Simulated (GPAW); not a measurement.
**Settings that the conductance of a Co chain with one bond drawn out by 1.4 Å needs**

Aim: the cheapest settings that leave the conductance of a Co chain with one bond drawn out by 1.4 Å unchanged.

Calculated with GPAW 26.7.0; GPAW LCAO, PAW setups; Landauer transmission from Green's functions with principal layers (ASE), zero bias.

## 1. Starting point

The cell holds 10 atoms: 10 Co. Cell: a = 9.000 Å, b = 9.000 Å, c = 22.900 Å, α = 90.0°, β = 90.0°, γ = 90.0°. Regions: left lead, 5 atoms (5 Co); right lead, 5 atoms (5 Co). Vacuum lies along a and b. The structure is stacked along c, and the current runs across the ab planes.

## 2. Base settings

All settings start at ordinary values; they are then varied in turn, with meshes following the cell where its length changes.

run.py

```python
import json
import numpy as np
from ase import Atoms
from ase.transport.calculators import TransportCalculator
from gpaw import GPAW, FermiDirac
from gpaw.lcao.tools import get_lcao_hamiltonian
from scipy.linalg import eigh

# The junction with lead layers at both ends, along the third cell vector
device = Atoms(
    ['Co', 'Co', 'Co', 'Co', 'Co', 'Co', 'Co', 'Co', 'Co', 'Co'],
    positions=[
        [4.50000, 4.50000, 1.07500],
        [4.50000, 4.50000, 3.22500],
        [4.50000, 4.50000, 5.37500],
        [4.50000, 4.50000, 7.52500],
        [4.50000, 4.50000, 9.67500],
        [4.50000, 4.50000, 13.22500],
        [4.50000, 4.50000, 15.37500],
        [4.50000, 4.50000, 17.52500],
        [4.50000, 4.50000, 19.67500],
        [4.50000, 4.50000, 21.82500]],
    cell=[[9.0, 0.0, 0.0], [0.0, 9.0, 0.0], [0.0, 0.0, 22.9]],
    pbc=True,
    magmoms=[2.0, 2.0, 2.0, 2.0, 2.0, 2.0, 2.0, 2.0, 2.0, 2.0])

# One principal layer of the lead: the first 3 atoms of the device
lead = Atoms(
    ['Co', 'Co', 'Co'],
    positions=[
        [4.50000, 4.50000, 1.07500],
        [4.50000, 4.50000, 3.22500],
        [4.50000, 4.50000, 5.37500]],
    cell=[[9.0, 0.0, 0.0], [0.0, 9.0, 0.0], [0.0, 0.0, 6.45]],
    pbc=True,
    magmoms=[2.0, 2.0, 2.0])

settings = dict(mode='lcao', basis='szp(dzp)', xc='LDA', h=0.18,
                occupations=FermiDirac(0.1), maxiter=250,
                mixer=dict(beta=0.05, nmaxold=8, weight=100.0),
                convergence=dict(density=0.0001))
energies = np.arange(-2, 2 + 1e-9, 0.05)
eta = 0.0001
n1, n2 = 1, 1
# k and -k transmit alike, so half of the mesh across the current serves
mesh = [(i, j) for i in range(n1) for j in range(n2) if (i, j) <= (-i % n1, -j % n2)]
weights = np.array([1 if (i, j) == (-i % n1, -j % n2) else 2 for i, j in mesh]) / (n1 * n2)

# [... helper functions left out ...]
fermi_lead = ground_state(lead, (1, 1, 18), 'lead.txt')
fermi_device = ground_state(device, (1, 1, 4), 'device.txt')
# [... loop over the mesh left out, but for ...]
        # Shift the lead onto the potential of the device's first layer
        shift = ((H[:, 0, 0] - H0[:, 0, 0]) / S0[0, 0]).real.mean()
# [...]
kT = 8.617333e-5 * 300
bias = [0.1, 0.2, 0.5, 1.0, 1.5, 2.0]
# [... integrals and printing left out ...]
```

Launch:

```sh
$ OMP_NUM_THREADS=1 OPENBLAS_NUM_THREADS=1 python run.py
```

Output:

```text
basis functions: device 90, principal layer 27
Fermi level: lead -0.6776 eV, device -0.8117 eV; lead shifted by 0.0152 eV
largest coupling past the next layer 3.42e-05 eV, largest misfit of the first layer 0.077 eV
  E-E_F (eV)   T up        T down      [channel counts left out]
    -2.000    5.7327e-01  5.5489e-01
    -1.950    5.7107e-01  5.6143e-01
    -1.900    5.7045e-01  5.6789e-01
    -1.850    5.7190e-01  5.7432e-01
    -1.800    5.7205e-01  5.8090e-01
    -1.750    5.8022e-01  5.8864e-01
    -1.700    5.8747e-01  5.9927e-01
    -1.650    5.9606e-01  6.0292e-01
    -1.600    6.0535e-01  6.0641e-01
    -1.550    6.1515e-01  6.0974e-01
    -1.500    6.2435e-01  6.1281e-01
    -1.450    6.3181e-01  6.1552e-01
    -1.400    6.3602e-01  6.1794e-01
    -1.350    6.3517e-01  6.2013e-01
    -1.300    6.2750e-01  6.2216e-01
    -1.250    6.1196e-01  6.2404e-01
[...]
1.650    4.3162e-01  3.2310e-01
     1.700    4.2979e-01  3.3067e-01
     1.750    4.2790e-01  3.3779e-01
     1.800    4.2598e-01  3.4436e-01
     1.850    4.2401e-01  3.5040e-01
     1.900    4.2200e-01  3.5592e-01
     1.950    4.1995e-01  3.6097e-01
     2.000    4.1786e-01  3.6556e-01
conductance at 300 K: 0.49387 G0 a cell; thermopower 0.5455 uV/K
current from the zero-bias T(E) at 0.1 V: 3.8262 uA
current from the zero-bias T(E) at 0.2 V: 7.6505 uA
current from the zero-bias T(E) at 0.5 V: 19.085 uA
current from the zero-bias T(E) at 1.0 V: 37.729 uA
current from the zero-bias T(E) at 1.5 V: 54.861 uA
current from the zero-bias T(E) at 2.0 V: 70.654 uA
```

Wall time 67 s (1 thread of Arm Neoverse V2, shared host); peak memory 1.3 GiB.

This step gave:

* conductance: 0.4939 G₀
* largest coupling past the next principal layer: 3.42e-5 eV
* largest misfit of the first principal layer: 0.07659 eV
* shift that aligns the lead: 0.01523 eV
* basis functions of the junction: 90
* basis functions of a principal layer: 27
* transmission at the Fermi level, spin up: 0.4458
* transmission at the Fermi level, spin down: 0.5422

Each spin. Table of transmission, zone mean by energy, zero at the Fermi level:

```
energy (eV)  T, spin up  T, spin down
      -2.00       0.573         0.555
      -1.85       0.572         0.574
      -1.70       0.587         0.599
      -1.60       0.605         0.606
      -1.45       0.632         0.616
      -1.40       0.636         0.618
      -1.30       0.628         0.622
      -1.15       0.559         0.627
      -1.05       0.492         0.630
      -0.90       0.387         0.629
      -0.75       0.402         0.623
      -0.60       0.415         0.611
      -0.50       0.422         0.599
      -0.35       0.431         0.580
      -0.20       0.438         0.562
      -0.05       0.444         0.547
       0.00       0.446         0.542
       0.05       0.447         0.537
       0.20       0.451         0.516
       0.35       0.453         0.475
       0.50       0.454         0.400
       0.55       0.454         0.365
       0.60       0.454         0.325
       0.75       0.453         0.137
       0.90       0.451         0.148
       1.05       0.449         0.189
       1.15       0.447         0.216
       1.30       0.443         0.255
       1.45       0.438         0.288
       1.60       0.433         0.315
       1.70       0.430         0.331
       1.85       0.424         0.350
       2.00       0.418         0.366
```

Not self-consistent under bias; the bias window is split evenly. Current through one cell, from the zero-bias transmission against bias:

```
bias (V)  current through one cell, from the zero-bias transmission (μA)
   0.100                                                            3.83
   0.200                                                            7.65
   0.500                                                            19.1
   1.000                                                            37.7
   1.500                                                            54.9
   2.000                                                            70.7
```

Site moment by atom:

```
atom  site moment (μB)
 Co1              2.27
 Co2              2.28
 Co3              2.26
 Co4              2.26
 Co5              2.37
 Co6              2.37
 Co7              2.26
 Co8              2.26
 Co9              2.28
Co10              2.27
```

Couplings past the next layer reach 3.4e-5 eV, small enough to drop; the matrix elements of the cell's first layer differ from the bulk lead's by up to 0.077 eV. That layer keeps its own values in the calculation, and only beyond it is the lead taken as perfect. The Fermi levels of lead and junction count from different zeros of potential, one for each periodic cell; with both set to zero, the small remaining shift is what aligns them. By hand: G = 0.4939 × 77.48 μS = 38.3 μS, a resistance of 26.1 kΩ; at 0.1 V a linear junction would pass 3.83 μA, and the integral over the bias window gives 3.83 μA.

## 3. Lead periods between scatterer and principal layer, 6 atoms: buffer = 0

Lead periods next to the scatterer let its potential die away before the semi-infinite lead is joined.

System of this step: Co chain with one bond drawn out by 1.4 Å. The cell holds 6 atoms: 6 Co. Its edges and angles: a = 9.000 Å, b = 9.000 Å, c = 14.300 Å, α = 90.0°, β = 90.0°, γ = 90.0°. Regions: left lead, 3 atoms (3 Co); right lead, 3 atoms (3 Co). Vacuum lies along a and b. The structure is stacked along c, and the current runs across the ab planes.

Edit run.py of step 2 so:

```diff
@@ -10,3 +10,3 @@
 device = Atoms(
-    ['Co', 'Co', 'Co', 'Co', 'Co', 'Co', 'Co', 'Co', 'Co', 'Co'],
+    ['Co', 'Co', 'Co', 'Co', 'Co', 'Co'],
     positions=[
@@ -15,12 +15,8 @@
         [4.50000, 4.50000, 5.37500],
-        [4.50000, 4.50000, 7.52500],
-        [4.50000, 4.50000, 9.67500],
-        [4.50000, 4.50000, 13.22500],
-        [4.50000, 4.50000, 15.37500],
-        [4.50000, 4.50000, 17.52500],
-        [4.50000, 4.50000, 19.67500],
-        [4.50000, 4.50000, 21.82500]],
-    cell=[[9.0, 0.0, 0.0], [0.0, 9.0, 0.0], [0.0, 0.0, 22.9]],
+        [4.50000, 4.50000, 8.92500],
+        [4.50000, 4.50000, 11.07500],
+        [4.50000, 4.50000, 13.22500]],
+    cell=[[9.0, 0.0, 0.0], [0.0, 9.0, 0.0], [0.0, 0.0, 14.3]],
     pbc=True,
-    magmoms=[2.0, 2.0, 2.0, 2.0, 2.0, 2.0, 2.0, 2.0, 2.0, 2.0])
+    magmoms=[2.0, 2.0, 2.0, 2.0, 2.0, 2.0])
 
@@ -50,3 +46,3 @@
 fermi_lead = ground_state(lead, (1, 1, 18), 'lead.txt')
-fermi_device = ground_state(device, (1, 1, 4), 'device.txt')
+fermi_device = ground_state(device, (1, 1, 5), 'device.txt')
 # [... loop over the mesh left out, but for ...]
```

Output:

```text
basis functions: device 54, principal layer 27
Fermi level: lead -0.6776 eV, device -0.9224 eV; lead shifted by 0.0386 eV
largest coupling past the next layer 3.42e-05 eV, largest misfit of the first layer 0.989 eV
  E-E_F (eV)   T up        T down      [channel counts left out]
    -2.000    5.8458e-01  5.5188e-01
    -1.950    5.8768e-01  5.5893e-01
    -1.900    5.9091e-01  5.6586e-01
    -1.850    5.9416e-01  5.7274e-01
    -1.800    5.9742e-01  5.7972e-01
    -1.750    5.9986e-01  5.8735e-01
    -1.700    6.0215e-01  6.0185e-01
    -1.650    6.0352e-01  6.0403e-01
    -1.600    6.0387e-01  6.0671e-01
    -1.550    6.0204e-01  6.0965e-01
    -1.500    5.9836e-01  6.1285e-01
    -1.450    5.9212e-01  6.1558e-01
    -1.400    5.8303e-01  6.1795e-01
    -1.350    5.7102e-01  6.1992e-01
    -1.300    5.5634e-01  6.2149e-01
    -1.250    5.3959e-01  6.2263e-01
[...]
1.650    4.3219e-01  3.2702e-01
     1.700    4.3057e-01  3.3399e-01
     1.750    4.2890e-01  3.4060e-01
     1.800    4.2720e-01  3.4671e-01
     1.850    4.2546e-01  3.5234e-01
     1.900    4.2369e-01  3.5751e-01
     1.950    4.2188e-01  3.6225e-01
     2.000    4.2004e-01  3.6659e-01
conductance at 300 K: 0.49871 G0 a cell; thermopower 1.64 uV/K
current from the zero-bias T(E) at 0.1 V: 3.8628 uA
current from the zero-bias T(E) at 0.2 V: 7.7184 uA
current from the zero-bias T(E) at 0.5 V: 19.178 uA
current from the zero-bias T(E) at 1.0 V: 37.582 uA
current from the zero-bias T(E) at 1.5 V: 54.7 uA
current from the zero-bias T(E) at 2.0 V: 70.822 uA
```

The job ended after 32 s (1 thread; peak memory 0.93 GiB).

This step gave:

```
conductance                                 : 0.4987 G₀
largest misfit of the first principal layer : 0.9887 eV
shift that aligns the lead                  : 0.03863 eV
basis functions of the junction             : 54
transmission at the Fermi level, spin up    : 0.4514
transmission at the Fermi level, spin down  : 0.5471
site moments                                : 2.287, 2.273, 2.386, 2.386, 2.273, 2.287 μB
```

Each spin. The transmission, zone mean by energy, zero at the Fermi level:

```
energy (eV)  T, spin up  T, spin down
     -2.000       0.585         0.552
     -1.800       0.597         0.580
     -1.600       0.604         0.607
     -1.400       0.583         0.618
     -1.200       0.522         0.623
     -1.150       0.503         0.624
     -1.000       0.453         0.623
     -0.800       0.419         0.618
     -0.600       0.430         0.612
     -0.400       0.440         0.602
     -0.200       0.447         0.583
      0.000       0.451         0.547
      0.200       0.454         0.485
      0.400       0.455         0.395
      0.600       0.454         0.290
      0.800       0.452         0.140
      1.000       0.449         0.188
      1.200       0.445         0.240
      1.400       0.440         0.284
      1.600       0.434         0.320
      1.800       0.427         0.347
      2.000       0.420         0.367
```

Not self-consistent under bias; the bias window is split evenly. The current through one cell, from the zero-bias transmission by bias:

```
bias (V)  current through one cell, from the zero-bias transmission (μA)
   0.100                                                            3.86
   0.200                                                            7.72
   0.500                                                            19.2
   1.000                                                            37.6
   1.500                                                            54.7
   2.000                                                            70.8
```

Site moment by atom:

```
atom  site moment (μB)
 Co1              2.29
 Co2              2.27
 Co3              2.39
 Co4              2.39
 Co5              2.27
 Co6              2.29
```

The conductance, 0.499 G₀, lies 1.0 % above that of the base run. Couplings past the next layer reach 3.4e-5 eV, small enough to drop; the matrix elements of the cell's first layer differ from the bulk lead's by up to 0.99 eV. That layer keeps its own values in the calculation, and only beyond it is the lead taken as perfect.

## 4. Lead periods between scatterer and principal layer, 8 atoms: buffer = 1

System of this step: Co chain with one bond drawn out by 1.4 Å. The cell holds 8 atoms: 8 Co. Its edges and angles: a = 9.000 Å, b = 9.000 Å, c = 18.600 Å, α = 90.0°, β = 90.0°, γ = 90.0°. Regions: left lead, 4 atoms (4 Co); right lead, 4 atoms (4 Co). Vacuum lies along a and b. The structure is stacked along c, and the current runs across the ab planes.

Edit run.py of step 3 so:

```diff
@@ -10,3 +10,3 @@
 device = Atoms(
-    ['Co', 'Co', 'Co', 'Co', 'Co', 'Co'],
+    ['Co', 'Co', 'Co', 'Co', 'Co', 'Co', 'Co', 'Co'],
     positions=[
@@ -15,8 +15,10 @@
         [4.50000, 4.50000, 5.37500],
-        [4.50000, 4.50000, 8.92500],
+        [4.50000, 4.50000, 7.52500],
         [4.50000, 4.50000, 11.07500],
-        [4.50000, 4.50000, 13.22500]],
-    cell=[[9.0, 0.0, 0.0], [0.0, 9.0, 0.0], [0.0, 0.0, 14.3]],
+        [4.50000, 4.50000, 13.22500],
+        [4.50000, 4.50000, 15.37500],
+        [4.50000, 4.50000, 17.52500]],
+    cell=[[9.0, 0.0, 0.0], [0.0, 9.0, 0.0], [0.0, 0.0, 18.6]],
     pbc=True,
-    magmoms=[2.0, 2.0, 2.0, 2.0, 2.0, 2.0])
+    magmoms=[2.0, 2.0, 2.0, 2.0, 2.0, 2.0, 2.0, 2.0])
 
@@ -46,3 +48,3 @@
 fermi_lead = ground_state(lead, (1, 1, 18), 'lead.txt')
-fermi_device = ground_state(device, (1, 1, 5), 'device.txt')
+fermi_device = ground_state(device, (1, 1, 4), 'device.txt')
 # [... loop over the mesh left out, but for ...]
```

Output:

```text
basis functions: device 72, principal layer 27
Fermi level: lead -0.6776 eV, device -0.8034 eV; lead shifted by -0.0354 eV
largest coupling past the next layer 3.42e-05 eV, largest misfit of the first layer 0.130 eV
  E-E_F (eV)   T up        T down      [channel counts left out]
    -2.000    5.8798e-01  5.6870e-01
    -1.950    5.8732e-01  5.7567e-01
    -1.900    5.8622e-01  5.8241e-01
    -1.850    5.8888e-01  5.8903e-01
    -1.800    5.8452e-01  5.9591e-01
    -1.750    5.8317e-01  6.0362e-01
    -1.700    5.8201e-01  6.0973e-01
    -1.650    5.8132e-01  6.1492e-01
    -1.600    5.8078e-01  6.1911e-01
    -1.550    5.8072e-01  6.2234e-01
    -1.500    5.8116e-01  6.2476e-01
    -1.450    5.8214e-01  6.2657e-01
    -1.400    5.8369e-01  6.2794e-01
    -1.350    5.8583e-01  6.2898e-01
    -1.300    5.8852e-01  6.2972e-01
    -1.250    5.9067e-01  6.3018e-01
[...]
1.650    4.3210e-01  3.3786e-01
     1.700    4.3015e-01  3.4571e-01
     1.750    4.2815e-01  3.5297e-01
     1.800    4.2609e-01  3.5964e-01
     1.850    4.2399e-01  3.6576e-01
     1.900    4.2183e-01  3.7134e-01
     1.950    4.1964e-01  3.7642e-01
     2.000    4.1740e-01  3.8101e-01
conductance at 300 K: 0.48607 G0 a cell; thermopower 1.296 uV/K
current from the zero-bias T(E) at 0.1 V: 3.7657 uA
current from the zero-bias T(E) at 0.2 V: 7.5292 uA
current from the zero-bias T(E) at 0.5 V: 18.788 uA
current from the zero-bias T(E) at 1.0 V: 37.317 uA
current from the zero-bias T(E) at 1.5 V: 54.537 uA
current from the zero-bias T(E) at 2.0 V: 70.275 uA
```

Run time: 43 s. Hardware: 1 thread; peak memory 1.1 GiB.

This step gave:

- conductance: 0.4861 G₀
- largest misfit of the first principal layer: 0.1304 eV
- shift that aligns the lead: -0.03539 eV
- basis functions of the junction: 72
- transmission at the Fermi level, spin up: 0.4470
- transmission at the Fermi level, spin down: 0.5255
- site moments: 2.281, 2.247, 2.245, 2.369, 2.369, 2.245, 2.247, 2.281 μB

Each spin. Transmission, zone mean against energy, zero at the Fermi level:

```
energy (eV)  T, spin up  T, spin down
      -2.00       0.588         0.569
      -1.85       0.589         0.589
      -1.70       0.582         0.610
      -1.60       0.581         0.619
      -1.45       0.582         0.627
      -1.30       0.589         0.630
      -1.15       0.598         0.630
      -1.05       0.576         0.618
      -0.90       0.382         0.626
      -0.75       0.400         0.620
      -0.60       0.414         0.610
      -0.50       0.422         0.601
      -0.35       0.432         0.584
      -0.20       0.439         0.562
      -0.05       0.445         0.535
       0.00       0.447         0.525
       0.05       0.448         0.515
       0.20       0.452         0.483
       0.35       0.454         0.449
       0.50       0.455         0.411
       0.55       0.455         0.392
       0.60       0.455         0.365
       0.75       0.455         0.121
       0.90       0.453         0.157
       1.05       0.450         0.200
       1.15       0.448         0.228
       1.30       0.444         0.268
       1.45       0.439         0.302
       1.60       0.434         0.330
       1.70       0.430         0.346
       1.85       0.424         0.366
       2.00       0.417         0.381
```

Not self-consistent under bias; the bias window is split evenly. The current through one cell, from the zero-bias transmission by bias:

```
bias (V)  current through one cell, from the zero-bias transmission (μA)
   0.100                                                            3.77
   0.200                                                            7.53
   0.500                                                            18.8
   1.000                                                            37.3
   1.500                                                            54.5
   2.000                                                            70.3
```

Site moment by atom:

```
atom  site moment (μB)
 Co1              2.28
 Co2              2.25
 Co3              2.24
 Co4              2.37
 Co5              2.37
 Co6              2.24
 Co7              2.25
 Co8              2.28
```

The conductance, 0.486 G₀, lies 1.6 % below that of the base run. Couplings past the next layer reach 3.4e-5 eV, small enough to drop; the matrix elements of the cell's first layer differ from the bulk lead's by up to 0.13 eV. That layer keeps its own values in the calculation, and only beyond it is the lead taken as perfect.

(Continued in part 2 of 5.)

[Logs are printed without paths, hosts, clocks, repeated set-up lines and the standing remarks that a program may print on its own settings, such as how far it seeks lower states.]

[Hosts, paths, dates, database ids (printed as entryN), source tags and the programs' standing remarks are cut or masked in the printed files.]
